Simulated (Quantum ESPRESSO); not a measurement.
**Collinear magnetic orders of Ni2H with Quantum ESPRESSO**

Does Ni2H prefer parallel or opposed moments, or none?

Calculated with Quantum ESPRESSO 7.5; PBEsol; plane waves with GBRV 1.5 PBEsol potentials, no spin-orbit coupling.

### Step 1. Set-up

The structure is trigonal, space group P-3m1 (No. 164). Conventional cell: a = 2.643 Å, b = 2.643 Å, c = 4.308 Å, α = 90.00°, β = 90.00°, γ = 120.00°. Nearest to Ni lie 3 H at 1.83 Å. H has 6 Ni at 1.83 Å nearest. Farther neighbours are not listed.

The cell comes from the Crystallography Open Database.

### Step 2. Run 1 (ferro ++)

The signs are those of the starting moments on the seeded atoms, the atoms that are given a moment.

File pw.in:

```
&CONTROL
  calculation = 'scf'
  prefix = 'pwscf'
  outdir = './tmp'
  pseudo_dir = './pseudo'
  disk_io = 'nowf'
/
&SYSTEM
  ibrav = 0
  celldm(1) = 8
  nat = 3
  ntyp = 2
  ecutwfc = 40
  ecutrho = 280
  nbnd = 27
  occupations = 'smearing'
  smearing = 'fd'
  degauss = 0.00999582
  nspin = 2
  starting_magnetization(1) = 0.0556
  starting_magnetization(2) = 0
/
&ELECTRONS
  conv_thr = 6d-09
  electron_maxstep = 150
  mixing_beta = 0.3
/
ATOMIC_SPECIES
Ni     58.6934 ni_pbesol_v1.4.uspp.F.UPF
H       1.0080 h_pbesol_v1.4.uspp.F.UPF
CELL_PARAMETERS alat
   0.6243182684232    0.0000000000000    0.0000000000000
  -0.3121591342116    0.5406754805007    0.0000000000000
   0.0000000000000    0.0000000000000    1.0176175181110
ATOMIC_POSITIONS crystal
Ni      0.3333333333    0.6666666667    0.2330000000
Ni      0.6666666667    0.3333333333    0.7670000000
H       0.0000000000    0.0000000000    0.0000000000
K_POINTS automatic
12 12 6 0 0 0
```

On the command line:

```
> OMP_NUM_THREADS=1 mpirun -n 2 pw.x -nk 2 -in pw.in > pw.out
```

What it wrote:

```text
Program PWSCF v.7.5 starts

     Message from routine setup:
     using ibrav=0 with symmetry is DISCOURAGED, use correct ibrav instead

     K-points division:     npool     =       2
     Subspace diagonalization in iterative solution of the eigenvalue problem:

     G-vector sticks info
     --------------------
     sticks:   dense  smooth     PW     G-vecs:    dense   smooth      PW
     Sum         475     271     85                13909     5979    1099

     Using Slab Decomposition

     bravais-lattice index     =            0
     lattice parameter (alat)  =       8.0000  a.u.
     unit-cell volume          =     175.8722 (a.u.)^3
     number of atoms/cell      =            3
     number of atomic types    =            2
     number of electrons       =        37.00
     number of Kohn-Sham states=           27
     kinetic-energy cutoff     =      40.0000  Ry
     charge density cutoff     =     280.0000  Ry
     scf convergence threshold =      6.0E-09
     mixing beta               =       0.3000
     number of iterations used =            8  plain     mixing
     Exchange-correlation= SLA  PW   PSX  PSC
                           (   1   4  10   8   0   0   0)

     celldm(1)=   8.000000  celldm(2)=   0.000000  celldm(3)=   0.000000
     celldm(4)=   0.000000  celldm(5)=   0.000000  celldm(6)=   0.000000

     crystal axes: (cart. coord. in units of alat)
               a(1) = (   0.624318   0.000000   0.000000 )
               a(2) = (  -0.312159   0.540675   0.000000 )
               a(3) = (   0.000000   0.000000   1.017618 )

     reciprocal axes: (cart. coord. in units 2 pi/alat)
               b(1) = (  1.601747  0.924769 -0.000000 )
               b(2) = (  0.000000  1.849538  0.000000 )
               b(3) = (  0.000000 -0.000000  0.982687 )

     PseudoPot. # 1 for Ni read from file:
     ni_pbesol_v1.4.uspp.F.UPF
     Pseudo is Ultrasoft + core correction, Zval = 18.0
     Generated by new atomic code, or converted to UPF format
     Using radial grid of  865 points,  6 beta functions with:
                l(1) =   0
                l(2) =   0
                l(3) =   1
                l(4) =   1
                l(5) =   2
                l(6) =   2
     Q(r) pseudized with 10 coefficients,  rinner =    0.980   0.980   0.980
                                                       0.980   0.980

     PseudoPot. # 2 for H  read from file:
     h_pbesol_v1.4.uspp.F.UPF
     Pseudo is Ultrasoft, Zval =  1.0
     Generated by new atomic code, or converted to UPF format
     Using radial grid of  615 points,  2 beta functions with:
                l(1) =   0
                l(2) =   0
     Q(r) pseudized with  8 coefficients,  rinner =    0.700

     atomic species   valence    mass     pseudopotential
     Ni               18.00    58.69340     Ni( 1.00)
     H                 1.00     1.00800     H ( 1.00)

     Starting magnetic structure
     atomic species   magnetization
     Ni              0.056
     H               0.000

     12 Sym. Ops., with inversion, found

   Cartesian axes

     site n.     atom                  positions (alat units)
         1        Ni     tau(   1) = (  -0.0000000   0.3604503   0.2371049  )
         2        Ni     tau(   2) = (   0.3121591   0.1802252   0.7805126  )
         3        H      tau(   3) = (   0.0000000   0.0000000   0.0000000  )

     number of k points=   100  Fermi-Dirac smearing, width (Ry)=  0.0100

     Number of k-points >= 100: set verbosity='high' to print them.

     Dense  grid:    13909 G-vectors     FFT dimensions: (  27,  27,  45)

     Smooth grid:     5979 G-vectors     FFT dimensions: (  24,  24,  36)

     Check: negative core charge=   -0.000018
     Generating pointlists ...
     new r_m :   0.1780 (alat units)  1.4238 (a.u.) for type    1
     new r_m :   0.1780 (alat units)  1.4238 (a.u.) for type    2

     Initial potential from superposition of free atoms

     starting charge      33.0000, renormalised to      37.0000
     Starting wfcs are   27 randomized atomic wfcs

     Self-consistent Calculation

     iteration #  1     ecut=    40.00 Ry     beta= 0.30
     Davidson diagonalization with overlap
     ethr =  1.00E-02,  avg # of iterations =  4.7

     total energy              =    -670.11030889 Ry
     estimated scf accuracy    <      75.47425190 Ry

     total magnetization       =     0.30 Bohr mag/cell
     absolute magnetization    =     0.36 Bohr mag/cell

     iteration #  2     ecut=    40.00 Ry     beta= 0.30
     Davidson diagonalization with overlap
     ethr =  1.00E-02,  avg # of iterations =  3.0

     total energy              =    -685.94616309 Ry
     estimated scf accuracy    <       7.91537040 Ry

     total magnetization       =     0.07 Bohr mag/cell
     absolute magnetization    =     0.21 Bohr mag/cell

     iteration #  3     ecut=    40.00 Ry     beta= 0.30
     Davidson diagonalization with overlap
     ethr =  1.00E-02,  avg # of iterations =  2.0

     total energy              =    -687.29403158 Ry
     estimated scf accuracy    <       0.12373421 Ry

     total magnetization       =     0.95 Bohr mag/cell
     absolute magnetization    =     1.07 Bohr mag/cell

     [... further iterations left out ...]

     iteration # 12     ecut=    40.00 Ry     beta= 0.30
     Davidson diagonalization with overlap
     ethr =  1.87E-09,  avg # of iterations =  2.2

     total energy              =    -687.31382600 Ry
     estimated scf accuracy    <       0.00000023 Ry

     total magnetization       =     0.44 Bohr mag/cell
     absolute magnetization    =     0.50 Bohr mag/cell

     iteration # 13     ecut=    40.00 Ry     beta= 0.30
     Davidson diagonalization with overlap
     ethr =  6.18E-10,  avg # of iterations =  2.0

     total energy              =    -687.31382667 Ry
     estimated scf accuracy    <       0.00000002 Ry

     total magnetization       =     0.43 Bohr mag/cell
     absolute magnetization    =     0.49 Bohr mag/cell

     iteration # 14     ecut=    40.00 Ry     beta= 0.30
     Davidson diagonalization with overlap
     ethr =  5.26E-11,  avg # of iterations =  1.9

     total energy              =    -687.31382636 Ry
     estimated scf accuracy    <       0.00000001 Ry

     total magnetization       =     0.43 Bohr mag/cell
     absolute magnetization    =     0.49 Bohr mag/cell

     iteration # 15     ecut=    40.00 Ry     beta= 0.30
     Davidson diagonalization with overlap
     ethr =  2.81E-11,  avg # of iterations =  3.0

     Magnetic moment per site  (integrated on atomic sphere of radius R)
     atom   1 (R=0.178)  charge= 15.0495  magn=  0.2200
     atom   2 (R=0.178)  charge= 15.0495  magn=  0.2200
     atom   3 (R=0.178)  charge=  1.1206  magn= -0.0045

     End of self-consistent calculation

     Number of k-points >= 100: set verbosity='high' to print the bands.

     the Fermi energy is    14.8753 ev

!    total energy              =    -687.31382671 Ry
     estimated scf accuracy    <          5.9E-09 Ry
     smearing contrib. (-TS)   =      -0.01641756 Ry
     internal energy E=F+TS    =    -687.29740916 Ry

     The total energy is F=E-TS. E is the sum of the following terms:
     one-electron contribution =    -424.47936380 Ry
     hartree contribution      =     232.44121876 Ry
     xc contribution           =     -71.06768003 Ry
     ewald contribution        =    -424.19158409 Ry

     total magnetization       =     0.43 Bohr mag/cell
     absolute magnetization    =     0.49 Bohr mag/cell

     convergence has been achieved in  15 iterations

=------------------------------------------------------------------------------=
   JOB DONE.
=------------------------------------------------------------------------------=
```

The job ended after 44 s (2 MPI ranks of Arm Neoverse V2, shared host; peak memory 0.21 GiB).

Spin moment in the atom's sphere by atom:

```
atom  spin moment in the atom's sphere (μB)
 Ni1                                  0.220
 Ni2                                  0.220
  H3                                 -0.004
```

This step gave:

| Quantity | Value |
| --- | --- |
| smearing term TS | 0.2234 eV |
| magnetization | 0.43 μB |
| absolute magnetization | 0.489 μB |
| final state | ferromagnetic |

Spin density in the ac plane at fractional y = 0.000, with atoms of H within 0.2 Å of it.

Values in units of 1e-2 e/Å³, 22 rows by 14 columns, each cell a mean:
```
-0.4 -0.3 -0.2 -0.2 -0.2 -0.2 -0.2 -0.2 -0.2 -0.2 -0.2 -0.2 -0.3 -0.4
-0.3 -0.2 -0.2 -0.2 -0.1  0.0  0.0  0.0  0.0 -0.1 -0.1 -0.2 -0.2 -0.2
-0.2 -0.2 -0.2 -0.1  0.1  0.3  0.5  0.6  0.4  0.2  0.0 -0.1 -0.2 -0.2
-0.2 -0.2 -0.1  0.0  0.2  0.7  1.2  1.3  1.0  0.5  0.1 -0.1 -0.2 -0.2
-0.2 -0.2 -0.1  0.0  0.4  0.9  1.5  1.6  1.3  0.7  0.2 -0.1 -0.2 -0.2
-0.2 -0.2 -0.1  0.0  0.4  0.8  1.3  1.4  1.1  0.6  0.2 -0.1 -0.2 -0.2
-0.2 -0.2 -0.1  0.0  0.2  0.5  0.7  0.8  0.7  0.4  0.1 -0.1 -0.2 -0.2
-0.2 -0.2 -0.2 -0.1  0.1  0.2  0.3  0.3  0.3  0.2  0.0 -0.1 -0.2 -0.2
-0.2 -0.2 -0.2 -0.1 -0.1  0.0  0.0  0.0  0.0  0.0 -0.1 -0.1 -0.2 -0.2
-0.2 -0.2 -0.2 -0.2 -0.2 -0.1 -0.1 -0.1 -0.1 -0.1 -0.2 -0.2 -0.2 -0.2
-0.2 -0.2 -0.2 -0.2 -0.2 -0.2 -0.2 -0.2 -0.2 -0.2 -0.2 -0.2 -0.2 -0.2
-0.2 -0.2 -0.2 -0.2 -0.2 -0.2 -0.2 -0.2 -0.2 -0.2 -0.2 -0.2 -0.2 -0.2
-0.2 -0.2 -0.2 -0.2 -0.1 -0.1 -0.1 -0.1 -0.1 -0.1 -0.1 -0.2 -0.2 -0.2
-0.2 -0.2 -0.2 -0.1  0.0  0.1  0.1  0.1  0.1  0.1  0.0 -0.1 -0.2 -0.2
-0.2 -0.2 -0.1  0.0  0.2  0.4  0.5  0.5  0.4  0.3  0.1 -0.1 -0.2 -0.2
-0.2 -0.2 -0.1  0.0  0.3  0.7  1.0  1.1  0.9  0.5  0.2 -0.1 -0.2 -0.2
-0.2 -0.2 -0.1  0.0  0.4  0.9  1.4  1.6  1.2  0.7  0.2 -0.1 -0.2 -0.2
-0.2 -0.2 -0.1  0.0  0.3  0.9  1.4  1.6  1.2  0.6  0.1 -0.1 -0.2 -0.2
-0.2 -0.2 -0.1  0.0  0.2  0.5  0.9  1.0  0.7  0.3  0.0 -0.1 -0.2 -0.2
-0.2 -0.2 -0.2 -0.1  0.0  0.1  0.2  0.3  0.2  0.0 -0.1 -0.1 -0.2 -0.2
-0.3 -0.3 -0.2 -0.2 -0.2 -0.1 -0.1 -0.1 -0.1 -0.2 -0.2 -0.2 -0.2 -0.3
-0.5 -0.3 -0.2 -0.2 -0.2 -0.3 -0.3 -0.3 -0.3 -0.2 -0.2 -0.2 -0.3 -0.4
```
Columns run along a (2.6 Å), rows up along c (4.3 Å). Atoms in or near the plane, at fractional coordinates: H at (0.00, 0.00).

Valence density in the ac plane at fractional y = 0.000, with atoms of H within 0.2 Å of it. It is the smooth field of the valence electrons, not physical close to the nuclei.

Ten even steps from '_' (0.1 e/Å³) to '@' (1.6 e/Å³), each cell a mean:
```
%%++--::..............::==##
==--::........::......::::--
::::......::----::::......::
........::--==++==::........
____....::==****++--::....__
______..::==++**++--....____
______....--====--::..______
________....::::::....______
__________........__________
____________________________
____________________________
____________________________
____________....____________
__________..........________
________..::----::::..______
______..::--++++==::....____
____....::==****++--::..____
........::==++++==--::......
........::----==--::........
--::::....::::::::......::::
**==::................::--++
@@**--::..............::==%%
```
Columns run along a (2.6 Å), rows up along c (4.3 Å). Atoms in or near the plane, at fractional coordinates: H at (0.00, 0.00).

### Step 3. Run 2, typed as antiferro +−

pw.in: that of step 2 with these lines changed.

```diff
@@ -11,6 +11,6 @@
   nat = 3
-  ntyp = 2
+  ntyp = 3
   ecutwfc = 40
   ecutrho = 280
-  nbnd = 27
+  nbnd = 26
   occupations = 'smearing'
@@ -20,3 +20,4 @@
   starting_magnetization(1) = 0.0556
-  starting_magnetization(2) = 0
+  starting_magnetization(2) = -0.0556
+  starting_magnetization(3) = 0
 /
@@ -28,3 +29,4 @@
 ATOMIC_SPECIES
-Ni     58.6934 ni_pbesol_v1.4.uspp.F.UPF
+Ni1    58.6934 ni_pbesol_v1.4.uspp.F.UPF
+Ni2    58.6934 ni_pbesol_v1.4.uspp.F.UPF
 H       1.0080 h_pbesol_v1.4.uspp.F.UPF
@@ -35,4 +37,4 @@
 ATOMIC_POSITIONS crystal
-Ni      0.3333333333    0.6666666667    0.2330000000
-Ni      0.6666666667    0.3333333333    0.7670000000
+Ni1     0.3333333333    0.6666666667    0.2330000000
+Ni2     0.6666666667    0.3333333333    0.7670000000
 H       0.0000000000    0.0000000000    0.0000000000
```

What it wrote:

```text
[banner, memory and clock lines left out]
Program PWSCF v.7.5 starts

     Message from routine setup:
     using ibrav=0 with symmetry is DISCOURAGED, use correct ibrav instead

     bravais-lattice index     =            0
     lattice parameter (alat)  =       8.0000  a.u.
     unit-cell volume          =     175.8722 (a.u.)^3
     number of atoms/cell      =            3
     number of atomic types    =            3
     number of electrons       =        37.00
     number of Kohn-Sham states=           26
     kinetic-energy cutoff     =      40.0000  Ry
     charge density cutoff     =     280.0000  Ry
     scf convergence threshold =      6.0E-09
     mixing beta               =       0.3000
     number of iterations used =            8  plain     mixing
     Exchange-correlation= SLA  PW   PSX  PSC
                           (   1   4  10   8   0   0   0)

     celldm(1)=   8.000000  celldm(2)=   0.000000  celldm(3)=   0.000000
     celldm(4)=   0.000000  celldm(5)=   0.000000  celldm(6)=   0.000000

     crystal axes: (cart. coord. in units of alat)
               a(1) = (   0.624318   0.000000   0.000000 )
               a(2) = (  -0.312159   0.540675   0.000000 )
               a(3) = (   0.000000   0.000000   1.017618 )

     reciprocal axes: (cart. coord. in units 2 pi/alat)
               b(1) = (  1.601747  0.924769 -0.000000 )
               b(2) = (  0.000000  1.849538  0.000000 )
               b(3) = (  0.000000 -0.000000  0.982687 )

     PseudoPot. # 1 for Ni read from file:
     ni_pbesol_v1.4.uspp.F.UPF
     Pseudo is Ultrasoft + core correction, Zval = 18.0

     PseudoPot. # 2 for Ni read from file:
     ni_pbesol_v1.4.uspp.F.UPF
     Pseudo is Ultrasoft + core correction, Zval = 18.0

     PseudoPot. # 3 for H  read from file:
     h_pbesol_v1.4.uspp.F.UPF
     Pseudo is Ultrasoft, Zval =  1.0

     atomic species   valence    mass     pseudopotential
     Ni1              18.00    58.69340     Ni( 1.00)
     Ni2              18.00    58.69340     Ni( 1.00)
     H                 1.00     1.00800     H ( 1.00)

     Starting magnetic structure
     atomic species   magnetization
     Ni1             0.056
     Ni2            -0.056
     H               0.000

      6 Sym. Ops. (no inversion) found

   Cartesian axes

     site n.     atom                  positions (alat units)
         1        Ni1    tau(   1) = (  -0.0000000   0.3604503   0.2371049  )
         2        Ni2    tau(   2) = (   0.3121591   0.1802252   0.7805126  )
         3        H      tau(   3) = (   0.0000000   0.0000000   0.0000000  )

     number of k points=   100  Fermi-Dirac smearing, width (Ry)=  0.0100

     Number of k-points >= 100: set verbosity='high' to print them.

     Dense  grid:    13909 G-vectors     FFT dimensions: (  27,  27,  45)

     Smooth grid:     5979 G-vectors     FFT dimensions: (  24,  24,  36)

     Check: negative core charge=   -0.000018
     Generating pointlists ...
     new r_m :   0.1780 (alat units)  1.4238 (a.u.) for type    1
     new r_m :   0.1780 (alat units)  1.4238 (a.u.) for type    2
     new r_m :   0.1780 (alat units)  1.4238 (a.u.) for type    3

     Initial potential from superposition of free atoms

     starting charge      33.0000, renormalised to      37.0000
     Starting wfcs are   27 randomized atomic wfcs

     Self-consistent Calculation

     iteration #  1     ecut=    40.00 Ry     beta= 0.30
     Davidson diagonalization with overlap
     ethr =  1.00E-02,  avg # of iterations =  4.6

     total energy              =    -670.13637358 Ry
     estimated scf accuracy    <      75.40777549 Ry

     total magnetization       =     0.00 Bohr mag/cell
     absolute magnetization    =     0.49 Bohr mag/cell

     iteration #  2     ecut=    40.00 Ry     beta= 0.30
     Davidson diagonalization with overlap
     ethr =  1.00E-02,  avg # of iterations =  3.0

     total energy              =    -685.94930643 Ry
     estimated scf accuracy    <       7.88683663 Ry

     total magnetization       =    -0.00 Bohr mag/cell
     absolute magnetization    =     0.21 Bohr mag/cell

     [... further iterations left out ...]

     iteration # 14     ecut=    40.00 Ry     beta= 0.30
     Davidson diagonalization with overlap
     ethr =  4.21E-10,  avg # of iterations =  2.0

     total energy              =    -687.31373912 Ry
     estimated scf accuracy    <       0.00000003 Ry

     total magnetization       =     0.00 Bohr mag/cell
     absolute magnetization    =     0.00 Bohr mag/cell

     iteration # 15     ecut=    40.00 Ry     beta= 0.30
     Davidson diagonalization with overlap
     ethr =  8.03E-11,  avg # of iterations =  1.0

     Magnetic moment per site  (integrated on atomic sphere of radius R)
     atom   1 (R=0.178)  charge= 15.0501  magn=  0.0005
     atom   2 (R=0.178)  charge= 15.0501  magn=  0.0004
     atom   3 (R=0.178)  charge=  1.1202  magn= -0.0000

     End of self-consistent calculation

     Number of k-points >= 100: set verbosity='high' to print the bands.

     the Fermi energy is    14.8495 ev

!    total energy              =    -687.31373917 Ry
     estimated scf accuracy    <          5.2E-09 Ry
     smearing contrib. (-TS)   =      -0.01704339 Ry
     internal energy E=F+TS    =    -687.29669578 Ry

     The total energy is F=E-TS. E is the sum of the following terms:
     one-electron contribution =    -424.49257958 Ry
     hartree contribution      =     232.45371066 Ry
     xc contribution           =     -71.06624278 Ry
     ewald contribution        =    -424.19158409 Ry

     total magnetization       =     0.00 Bohr mag/cell
     absolute magnetization    =     0.00 Bohr mag/cell

     convergence has been achieved in  15 iterations
```

Elapsed: 41 s, on 2 MPI ranks; peak memory 0.21 GiB.

Spin moment in the atom's sphere by atom:

```
atom  spin moment in the atom's sphere (μB)
 Ni1                                 0.0005
 Ni2                                 0.0004
  H3                                 0.0000
```

Numbers from this step:

```yaml
smearing_term_ts: 0.2319 eV
magnetization: 0 μB
absolute_magnetization: 0 μB
final_state: non-magnetic
```

Valence density in the ac plane at fractional y = 0.000, with atoms of H within 0.2 Å of it. It is the smooth field of the valence electrons, not physical close to the nuclei.

Ten even steps from '0' (0.1 e/Å³) to '9' (1.6 e/Å³), each cell a mean:
```
85321111111247
43211112111223
22111233221112
11112345421111
00112466532110
00012456531100
00011344321000
00001122211000
00000111100000
00000000000000
00000000000000
00000000000000
00000011000000
00000111110000
00001233221000
00012355421100
00112466532100
11112455432111
11112334321111
32211222211122
64211111111235
96321111111248
```
Columns run along a (2.6 Å), rows up along c (4.3 Å). Atoms in or near the plane, at fractional coordinates: H at (0.00, 0.00).

(Continued in part 2 of 2.)

[Logs and program files are shortened in this print: banners, set-up blocks, solver, clock and traceback lines can be left out without a mark of their own.]

[Logs are printed without paths, hosts, clocks, repeated set-up lines and the standing remarks that a program may print on its own settings, such as how far it seeks lower states.]

[Hosts, paths, dates, database ids (printed as entryN), source tags and the programs' standing remarks are cut or masked in the printed files.]

[Where a cell is said to come from a database of computed structures, the database is the Materials Project.]
